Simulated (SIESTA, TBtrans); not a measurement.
**Green-function transport: 5 atomic layers of Ge(001), Ge-terminated, between Au(100) leads (relaxed at zero bias, lead layers held)**

Which level of theory is enough for the transmission of 5 atomic layers of Ge(001), Ge-terminated, between Au(100) leads (relaxed at zero bias, lead layers held)? The current runs along the third cell vector; the first and last atoms are layers of the leads.

Method: PBE, numerical atomic orbitals (DZP), PseudoDojo norm-conserving files converted to PSML; other levels are named step by step, in the first sound run; inputs show where later runs differ, in SIESTA 5.4.2 and TBtrans 5.4.2.

### Step 1. Set-up

The cell holds 31 atoms: 26 Au and 5 Ge. Its edges and angles: a = 4.170 Å, b = 4.170 Å, c = 33.895 Å, α = 90.0°, β = 90.0°, γ = 90.0°. Regions: left electrode layer, 8 atoms (8 Au); scattering region, 15 atoms (10 Au and 5 Ge); right electrode layer, 8 atoms (8 Au). The structure's axis is c.

### Step 2. Relaxing the channel

Contact distances set the coupling to the leads, so they are relaxed before any transport step; the lead layers are held so that they stay copies of the electrode cell.

Input file RELAX.fdf:

```
SystemLabel RELAX
NumberOfAtoms 31
NumberOfSpecies 2
%block ChemicalSpeciesLabel
  1 79 Au
  2 32 Ge
%endblock ChemicalSpeciesLabel
LatticeConstant 1.0 Ang
%block LatticeVectors
  4.170000 0.000000 0.000000
  0.000000 4.170000 0.000000
  0.000000 0.000000 33.895206
%endblock LatticeVectors
AtomicCoordinatesFormat Ang
%block AtomicCoordinatesAndAtomicSpecies
  0.000000 0.000000 1.042500 1
  2.085000 2.085000 1.042500 1
  2.085000 0.000000 3.127500 1
  0.000000 2.085000 3.127500 1
  0.000000 0.000000 5.212500 1
  2.085000 2.085000 5.212500 1
  2.085000 0.000000 7.297500 1
  0.000000 2.085000 7.297500 1
  0.000000 0.000000 9.382500 1
  2.085000 2.085000 9.382500 1
  2.085000 0.000000 11.467500 1
  0.000000 2.085000 11.467500 1
  0.000000 0.000000 13.086875 2
  2.085000 0.000000 14.495989 2
  2.085000 2.085000 15.905103 2
  0.000000 2.085000 17.314217 2
  0.000000 0.000000 18.723331 2
  2.085000 0.000000 20.342706 1
  0.000000 2.085000 20.342706 1
  0.000000 0.000000 22.427706 1
  2.085000 2.085000 22.427706 1
  2.085000 0.000000 24.512706 1
  0.000000 2.085000 24.512706 1
  0.000000 0.000000 26.597706 1
  2.085000 2.085000 26.597706 1
  2.085000 0.000000 28.682706 1
  0.000000 2.085000 28.682706 1
  0.000000 0.000000 30.767706 1
  2.085000 2.085000 30.767706 1
  2.085000 0.000000 32.852706 1
  0.000000 2.085000 32.852706 1
%endblock AtomicCoordinatesAndAtomicSpecies
XC.Functional GGA
XC.Authors PBE
PAO.BasisSize DZP
PAO.EnergyShift 0.01 Ry
PAO.SplitNorm 0.15
Mesh.Cutoff 200 Ry
ElectronicTemperature 1200 K
Spin non-polarized
MaxSCFIterations 100
SCF.MustConverge false
SCF.DM.Tolerance 0.001
SCF.H.Tolerance 0.01 eV
SCF.Mixer.Method Pulay
SCF.Mixer.Weight 0.1
SCF.Mixer.History 8
WriteMullikenPop 1
%block kgrid.MonkhorstPack
  3 0 0 0.0
  0 3 0 0.0
  0 0 1 0.0
%endblock kgrid.MonkhorstPack
MD.TypeOfRun Broyden
MD.Steps 14
MD.MaxForceTol 0.1 eV/Ang
MD.MaxDispl 0.15 Ang
Geometry.Must.Converge false
WriteForces true
WriteMDXmol true
%block Geometry.Constraints
  atom [1 -- 8]
  atom [24 -- 31]
%endblock Geometry.Constraints
```

On the command line:

```bash
$ OMP_NUM_THREADS=1 mpirun -n 4 siesta RELAX.fdf > relax.out
```

The program printed:

```text
[set-up: chosen lines alone; mixer, timer, moment and ruler lines and repeats of a warning are left out throughout]
                           *  WELCOME TO SIESTA  *
reinit: Reading from file RELAX.fdf
reinit: System Label: RELAX
Semicore shell(s) with  8 electrons included in the valence for Au
Semicore shell(s) with 10 electrons included in the valence for Ge
%block PAO.Basis                 # Define Basis set
# WARNING: This information might be incomplete!
Au                    5                    # Species label, number of l-shells
 n=5   0   1                         # n, l, Nzeta
   2.437
   1.000
 n=6   0   2                         # n, l, Nzeta
   6.130      4.444
   1.000      1.000
 n=5   1   1                         # n, l, Nzeta
   2.867
   1.000
 n=6   1   1                         # n, l, Nzeta
   6.130
   1.000
 n=5   2   2                         # n, l, Nzeta
   4.668      3.122
   1.000      1.000
Ge                    4                    # Species label, number of l-shells
 n=4   0   2                         # n, l, Nzeta
   5.264      3.748
   1.000      1.000
 n=4   1   2                         # n, l, Nzeta
   6.996      5.083
   1.000      1.000
 n=3   2   1                         # n, l, Nzeta
   2.782
   1.000
 n=4   2   1                         # n, l, Nzeta
   6.996
   1.000
%endblock PAO.Basis
siesta: System type = bulk
initatomlists: Number of atoms, orbitals, and projectors:     31   584   740
redata: Spin configuration                          = none
redata: Mesh Cutoff                                 =   200.0000 Ry
redata: Max. number of SCF Iter                     =      100
Total number of electrons:   564.000000
siesta: k-grid: Number of k-points = 5
  [ 1 -- 8 ]
  [ 24 -- 31 ]
                        Begin Broyden opt. move =      0
Attempting to read DM from file... Failed...
InitMesh: MESH = 36 x 36 x 300 = 388800
InitMesh: Mesh cutoff (required, used) =   200.000   205.985 Ry
[...]
iscf     Eharris(eV)        E_KS(eV)     FreeEng(eV)     dDmax    Ef(eV) dHmax(eV)
   scf:    1  -114106.543178  -116003.669360  -116004.165301  1.758724  0.172397200.984502
   scf:    2   108404.102705   -45934.315526   -45934.777219 21.181564  1.526967**********
   scf:    3  -113732.229059  -116479.110335  -116479.646159 21.545421 -0.574837 96.554837
   scf:    4  -116787.897810  -116893.781647  -116894.249908  1.095406 -0.748908 24.841145
   scf:    5  -116939.706982  -116930.773556  -116931.403330  0.420807 -0.897529 15.289209
   scf:    6  -116948.288986  -116948.411080  -116948.949218  0.290075 -1.312546 13.648679
   scf:    7  -116917.147250  -116950.622851  -116951.093943  0.375415 -1.776809 22.186418
   scf:    8  -116955.469559  -116953.829671  -116954.303312  0.049694 -1.790513 19.036137
   scf:    9  -116965.119691  -116962.058043  -116962.540825  0.085954 -1.802594  5.136920
   scf:   10  -116960.539074  -116962.298087  -116962.773029  0.077211 -1.871958  4.202277
   scf:   11  -116962.697524  -116962.751375  -116963.230335  0.033189 -1.862530  0.747929
   scf:   12  -116962.771308  -116962.764538  -116963.244558  0.004135 -1.870643  0.642836
[... 124 or more further cycles, with the geometry moves between them ...]
   scf:   10  -116963.067041  -116963.067039  -116963.537244  0.000149 -1.921760  0.005558
SCF Convergence by DM+H criterion
max |DM_out - DM_in|         :     0.0001490686
max |H_out - H_in|      (eV) :     0.0055581255
SCF cycle converged after 10 iterations
[...]
siesta: E_KS(eV) =          -116963.0670
[...]
Max    0.109460    constrained
[...]
Begin Broyden opt. move =     12
[...]
InitMesh: MESH = 36 x 36 x 300 = 388800
InitMesh: Mesh cutoff (required, used) =   200.000   205.985 Ry
[...]
iscf     Eharris(eV)        E_KS(eV)     FreeEng(eV)     dDmax    Ef(eV) dHmax(eV)
   scf:    1  -116958.585952  -116961.601795  -116962.076572  0.033991 -1.904371  7.444038
   scf:    2   -57154.317999   -97075.278870   -97075.906221 13.148842 -0.441941893.077487
   scf:    3  -117053.000929  -116957.295787  -116957.756952 13.068945 -1.924614 15.707624
   scf:    4  -116962.260191  -116962.848981  -116963.319874  0.086882 -1.917920  2.316385
   scf:    5  -116963.063577  -116963.022244  -116963.493099  0.021508 -1.919877  1.548254
   scf:    6  -116963.069824  -116963.049507  -116963.519963  0.006509 -1.920762  0.976416
   scf:    7  -116963.075071  -116963.065168  -116963.535299  0.005418 -1.921719  0.478423
   scf:    8  -116963.068140  -116963.066913  -116963.537028  0.001275 -1.921678  0.342655
   scf:    9  -116963.070430  -116963.069108  -116963.539095  0.002372 -1.921986  0.139198
   scf:   10  -116963.069675  -116963.069487  -116963.539448  0.001010 -1.922008  0.039076
   scf:   11  -116963.069538  -116963.069525  -116963.539477  0.000302 -1.922015  0.003396
SCF Convergence by DM+H criterion
max |DM_out - DM_in|         :     0.0003019497
max |H_out - H_in|      (eV) :     0.0033964732
SCF cycle converged after 11 iterations
[...]
siesta: E_KS(eV) =          -116963.0695
[...]
Max    0.081648    constrained
[...]
outcoor: Relaxed atomic coordinates (Ang):
[...]
siesta: Final energy (eV):
siesta:  Band Struct. =  -17986.622345
siesta:       Kinetic =   39185.749938
siesta:       Hartree =   54602.797945
siesta:         Edftu =       0.000000
siesta:       Eso     =       0.000000
siesta:    Ext. field =       0.000000
siesta:         Exch. =  -20160.545569
siesta:         Corr. =   -1229.124951
siesta:     Bulk bias =       0.000000
siesta:   Exch.-corr. =  -21389.670520
siesta:  Ion-electron = -151177.716793
siesta:       Ion-ion =  -38184.230095
siesta:       Ekinion =       0.000000
siesta: D3 dispersion =       0.000000
siesta:         Total = -116963.069525
siesta:         Fermi =      -1.922015
siesta: Atomic forces (eV/Ang):
siesta:      1   -0.000000   -0.000000    0.056295
siesta:      2    0.000000    0.000000    0.038005
siesta:      3   -0.000000   -0.000000   -0.030388
siesta:      4    0.000000    0.000000   -0.077351
siesta:      5   -0.000000   -0.000000    0.125350
siesta:      6   -0.000000    0.000000    0.038070
siesta:      7    0.000000    0.000000   -0.340315
siesta:      8    0.000001    0.000000   -0.345234
siesta:      9    0.000000    0.000000   -0.018773
siesta:     10   -0.000001   -0.000001    0.009436
siesta:     11    0.000000    0.000001   -0.007462
siesta:     12    0.000000   -0.000001   -0.050601
siesta:     13   -0.000005    0.000001   -0.033486
siesta:     14    0.000005   -0.000003   -0.016939
siesta:     15   -0.000002    0.000003    0.002835
siesta:     16    0.000001   -0.000006    0.032804
siesta:     17   -0.000000    0.000006    0.068365
siesta:     18    0.000000    0.000001    0.059270
siesta:     19    0.000000   -0.000003    0.036788
siesta:     20   -0.000000    0.000003    0.081648
siesta:     21   -0.000001   -0.000003    0.069947
siesta:     22    0.000001    0.000000    0.063851
siesta:     23    0.000000   -0.000002    0.038770
siesta:     24   -0.000000    0.000000    0.153516
siesta:     25   -0.000000    0.000000    0.236799
siesta:     26   -0.000000   -0.000000   -0.013199
siesta:     27    0.000000    0.000000   -0.064738
siesta:     28   -0.000000    0.000000    0.034834
siesta:     29    0.000000   -0.000000    0.052624
siesta:     30    0.000000   -0.000000   -0.026469
siesta:     31   -0.000000   -0.000000   -0.074688
siesta: ----------------------------------------
siesta:    Tot   -0.000000   -0.000002    0.099566
[...]
WARNING: BASIS_ENTHALPY and BASIS_HARRIS_ENTHALPY files are deprecated. They will be removed in future releases.
[...]
Mulliken Atomic Populations:
Atom #   charge [q] valence [e]  Species
     1    -0.001245   19.001245  Au
     2    -0.000102   19.000102  Au
     3    -0.000938   19.000938  Au
     4    -0.000186   19.000186  Au
     5     0.007072   18.992928  Au
     6     0.004918   18.995082  Au
     7     0.002093   18.997907  Au
     8    -0.010896   19.010896  Au
     9     0.009826   18.990174  Au
    10    -0.068107   19.068107  Au
    11     0.158057   18.841943  Au
    12     0.430697   18.569303  Au
    13    -0.631355   14.631355  Ge
    14     0.101204   13.898796  Ge
    15    -0.001380   14.001380  Ge
    16     0.100371   13.899629  Ge
    17    -0.627736   14.627736  Ge
    18     0.425554   18.574446  Au
    19     0.152368   18.847632  Au
    20     0.015593   18.984407  Au
    21    -0.059232   19.059232  Au
    22    -0.014111   19.014111  Au
    23    -0.001015   19.001015  Au
    24     0.003407   18.996593  Au
    25     0.001567   18.998433  Au
    26     0.002640   18.997360  Au
    27     0.001977   18.998023  Au
    28    -0.001488   19.001488  Au
    29    -0.000328   19.000328  Au
    30     0.000393   18.999607  Au
    31     0.000381   18.999619  Au
--------------------
 Total    -0.000000
[...]
Job completed
Job completed
```

It took 6.1 min on 4 MPI ranks of Arm Neoverse V1, shared host; peak memory 0.95 GiB.

Step by step:

```csv
step,energy less that of the first step (eV)
1,0.0000
2,-0.0467
3,-0.2252
4,-0.2263
5,-0.2669
6,-0.2701
7,-0.2792
8,-0.2854
9,-0.2919
10,-0.2924
11,-0.2922
12,-0.2933
```

The atoms that moved most (Å):

```
atom     dx     dy      dz  length
Au19  0.000  0.000   0.238   0.238
Au11  0.000  0.000  -0.225   0.225
Au21  0.000  0.000   0.106   0.106
Au20  0.000  0.000   0.080   0.080
Au10  0.000  0.000  -0.076   0.076
Au12  0.000  0.000   0.056   0.056
 Au9  0.000  0.000  -0.055   0.055
Au23  0.000  0.000   0.051   0.051
```

Final coordinates:

```cif
data_structure
_symmetry_space_group_name_H-M 'P 1'
_symmetry_Int_Tables_number 1
_cell_length_a 4.1700
_cell_length_b 4.1700
_cell_length_c 33.8952
_cell_angle_alpha 90.000
_cell_angle_beta 90.000
_cell_angle_gamma 90.000
_cell_volume 589.40
loop_
_atom_site_label
_atom_site_type_symbol
_atom_site_fract_x
_atom_site_fract_y
_atom_site_fract_z
_atom_site_occupancy
Au1 Au 0.00000 0.00000 0.03076 1
Au2 Au 0.50000 0.50000 0.03076 1
Au3 Au 0.50000 0.00000 0.09227 1
Au4 Au 0.00000 0.50000 0.09227 1
Au5 Au 0.00000 0.00000 0.15378 1
Au6 Au 0.50000 0.50000 0.15378 1
Au7 Au 0.50000 0.00000 0.21530 1
Au8 Au 0.00000 0.50000 0.21530 1
Au9 Au 0.00000 0.00000 0.27517 1
Au10 Au 0.50000 0.50000 0.27456 1
Au11 Au 0.50000 0.00000 0.33170 1
Au12 Au 0.00000 0.50000 0.33997 1
Ge13 Ge 0.00000 0.00000 0.38510 1
Ge14 Ge 0.50000 0.00000 0.42776 1
Ge15 Ge 0.50000 0.50000 0.46922 1
Ge16 Ge 0.00000 0.50000 0.51067 1
Ge17 Ge 0.00000 0.00000 0.55345 1
Au18 Au 0.50000 0.00000 0.59868 1
Au19 Au 0.00000 0.50000 0.60720 1
Au20 Au 0.00000 0.00000 0.66404 1
Au21 Au 0.50000 0.50000 0.66480 1
Au22 Au 0.50000 0.00000 0.72456 1
Au23 Au 0.00000 0.50000 0.72469 1
Au24 Au 0.00000 0.00000 0.78470 1
Au25 Au 0.50000 0.50000 0.78470 1
Au26 Au 0.50000 0.00000 0.84622 1
Au27 Au 0.00000 0.50000 0.84622 1
Au28 Au 0.00000 0.00000 0.90773 1
Au29 Au 0.50000 0.50000 0.90773 1
Au30 Au 0.50000 0.00000 0.96924 1
Au31 Au 0.00000 0.50000 0.96924 1
```

This step gave:

- free energy: -116963.5395 eV
- Fermi energy: -1.922 eV
- orbitals: 584
- largest force component on a free atom: 0.08165 eV/Å
- geometry steps: 13

The path lists 12 of the run's 13 geometries; the energy of the last one is missing from the table. From the first geometry to the last the energy changes by -0.296 eV.

### Step 3. One principal layer of the lead

This step: PBE, numerical atomic orbitals (DZP), PseudoDojo norm-conserving files converted to PSML; periodic bulk run (SIESTA 5.4.2).

System of this step: principal layer of the lead. The cell holds 8 atoms: 8 Au. Its edges and angles: a = 4.170 Å, b = 4.170 Å, c = 8.340 Å, α = 90.0°, β = 90.0°, γ = 90.0°. The structure's axis is c.

The half-infinite leads enter through self-energies, which come from the Hamiltonian of one bulk principal layer. This run also gives the lead's Fermi level, to which the junction is matched.

Input file ELEC.fdf:

```
SystemLabel ELEC
NumberOfAtoms 8
NumberOfSpecies 2
%block ChemicalSpeciesLabel
  1 79 Au
  2 32 Ge
%endblock ChemicalSpeciesLabel
LatticeConstant 1.0 Ang
%block LatticeVectors
  4.170000 0.000000 0.000000
  0.000000 4.170000 0.000000
  0.000000 0.000000 8.340000
%endblock LatticeVectors
AtomicCoordinatesFormat Ang
%block AtomicCoordinatesAndAtomicSpecies
  0.000000 0.000000 1.042500 1
  2.085000 2.085000 1.042500 1
  2.085000 0.000000 3.127500 1
  0.000000 2.085000 3.127500 1
  0.000000 0.000000 5.212500 1
  2.085000 2.085000 5.212500 1
  2.085000 0.000000 7.297500 1
  0.000000 2.085000 7.297500 1
%endblock AtomicCoordinatesAndAtomicSpecies
XC.Functional GGA
XC.Authors PBE
PAO.BasisSize DZP
PAO.EnergyShift 0.01 Ry
PAO.SplitNorm 0.15
Mesh.Cutoff 300 Ry
ElectronicTemperature 300 K
Spin non-polarized
MaxSCFIterations 200
SCF.MustConverge true
SCF.DM.Tolerance 0.0001
SCF.H.Tolerance 0.001 eV
SCF.Mixer.Method Pulay
SCF.Mixer.Weight 0.05
SCF.Mixer.History 10
WriteMullikenPop 1
%block kgrid.MonkhorstPack
  6 0 0 0.0
  0 6 0 0.0
  0 0 12 0.0
%endblock kgrid.MonkhorstPack
Diag.ParallelOverK true
TS.HS.Save true
TS.DE.Save true
```

On the command line:

```bash
$ OMP_NUM_THREADS=1 mpirun -n 4 siesta ELEC.fdf > periodic.lead.out
```

The program printed:

```text
[set-up: chosen lines alone; mixer, timer, moment and ruler lines and repeats of a warning are left out throughout]
                           *  WELCOME TO SIESTA  *
reinit: Reading from file ELEC.fdf
reinit: System Label: ELEC
Semicore shell(s) with  8 electrons included in the valence for Au
Semicore shell(s) with 10 electrons included in the valence for Ge
%block PAO.Basis                 # Define Basis set
# WARNING: This information might be incomplete!
Au                    5                    # Species label, number of l-shells
 n=5   0   1                         # n, l, Nzeta
   2.437
   1.000
 n=6   0   2                         # n, l, Nzeta
   6.130      4.444
   1.000      1.000
 n=5   1   1                         # n, l, Nzeta
   2.867
   1.000
 n=6   1   1                         # n, l, Nzeta
   6.130
   1.000
 n=5   2   2                         # n, l, Nzeta
   4.668      3.122
   1.000      1.000
Ge                    4                    # Species label, number of l-shells
 n=4   0   2                         # n, l, Nzeta
   5.264      3.748
   1.000      1.000
 n=4   1   2                         # n, l, Nzeta
   6.996      5.083
   1.000      1.000
 n=3   2   1                         # n, l, Nzeta
   2.782
   1.000
 n=4   2   1                         # n, l, Nzeta
   6.996
   1.000
%endblock PAO.Basis
siesta: System type = bulk
initatomlists: Number of atoms, orbitals, and projectors:      8   152   200
redata: Spin configuration                          = none
redata: Mesh Cutoff                                 =   300.0000 Ry
redata: Max. number of SCF Iter                     =      200
Total number of electrons:   152.000000
siesta: k-grid: Number of k-points = 240
Attempting to read DM from file... Failed...
InitMesh: MESH = 48 x 48 x 90 = 207360
InitMesh: Mesh cutoff (required, used) =   300.000   321.851 Ry
[...]
iscf     Eharris(eV)        E_KS(eV)     FreeEng(eV)     dDmax    Ef(eV) dHmax(eV)
   scf:    1   -32185.910798   -32225.055074   -32225.065596  1.796731  0.693016 11.990292
   scf:    2   -32236.641173   -32230.953244   -32230.963551  0.103014  0.419524 10.613905
   scf:    3   -32260.927681   -32251.847213   -32251.854933  0.662901 -1.443272  0.136670
   scf:    4   -32251.781225   -32251.820534   -32251.828362  0.018868 -1.514937  0.263518
   scf:    5   -32251.868657   -32251.850413   -32251.858054  0.016492 -1.559256  0.049754
   scf:    6   -32251.846700   -32251.849534   -32251.857133  0.007368 -1.545263  0.079564
   scf:    7   -32251.851424   -32251.850924   -32251.858540  0.005021 -1.556453  0.006072
mix: Pulay -- inversion failed, > SVD [rank/size] 4 / 6
   scf:    8   -32251.850933   -32251.850933   -32251.858547  0.000454 -1.555685  0.001430
   scf:    9   -32251.850932   -32251.850932   -32251.858547  0.000003 -1.555665  0.001424
   scf:   10   -32251.850932   -32251.850932   -32251.858547  0.000007 -1.555657  0.001343
   scf:   11   -32251.850932   -32251.850932   -32251.858547  0.000006 -1.555649  0.001265
   scf:   12   -32251.850932   -32251.850932   -32251.858548  0.000097 -1.555519  0.000104
SCF Convergence by DM+H criterion
max |DM_out - DM_in|         :     0.0000974670
max |H_out - H_in|      (eV) :     0.0001039716
SCF cycle converged after 12 iterations
[...]
siesta: E_KS(eV) =           -32251.8509
[...]
Max    0.027535    constrained
[...]
siesta: Final energy (eV):
siesta:  Band Struct. =   -5007.516818
siesta:       Kinetic =    9241.665178
siesta:       Hartree =    5919.500859
siesta:         Edftu =       0.000000
siesta:       Eso     =       0.000000
siesta:    Ext. field =       0.000000
siesta:         Exch. =   -5336.336898
siesta:         Corr. =    -329.981047
siesta:     Bulk bias =       0.000000
siesta:   Exch.-corr. =   -5666.317945
siesta:  Ion-electron =  -22022.385210
siesta:       Ion-ion =  -19724.313815
siesta:       Ekinion =       0.000000
siesta: D3 dispersion =       0.000000
siesta:         Total =  -32251.850932
siesta:         Fermi =      -1.555519
[...]
WARNING: BASIS_ENTHALPY and BASIS_HARRIS_ENTHALPY files are deprecated. They will be removed in future releases.
[...]
Mulliken Atomic Populations:
Atom #   charge [q] valence [e]  Species
     1     0.000000   19.000000  Au
     2     0.000000   19.000000  Au
     3    -0.000000   19.000000  Au
     4     0.000000   19.000000  Au
     5    -0.000000   19.000000  Au
     6     0.000000   19.000000  Au
     7    -0.000000   19.000000  Au
     8    -0.000000   19.000000  Au
--------------------
 Total     0.000000
[...]
Job completed
Job completed
```

The job ended after 20 s (4 MPI ranks; peak memory 0.74 GiB).

This step gave:

| Item | Value |
| --- | --- |
| free energy | -32251.8585 eV |
| Fermi energy | -1.556 eV |
| orbitals | 152 |
| largest coupling past the next principal layer | 0 eV |

SIESTA lists orbital radii in bohr. The longest on the lead's atoms, 6.13 bohr, is 3.24 Å, so two such orbitals overlap up to 6.49 Å; the nearest atoms of layers two apart are 10.63 Å apart. The projectors of the pseudopotentials let the Hamiltonian reach a little farther than the overlap.

The open system couples each principal layer to its neighbours alone. The stored Hamiltonian has no element past the next layer.

(Part 1 of 3 ends here.)

[Logs are printed without paths, hosts, clocks, repeated set-up lines and the standing remarks that a program may print on its own settings, such as how far it seeks lower states.]

[Hosts, paths, dates, database ids (printed as entryN), source tags and the programs' standing remarks are cut or masked in the printed files.]

[The hand estimate by Mott's formula is printed only where it lies within 25 % of the full integral.]
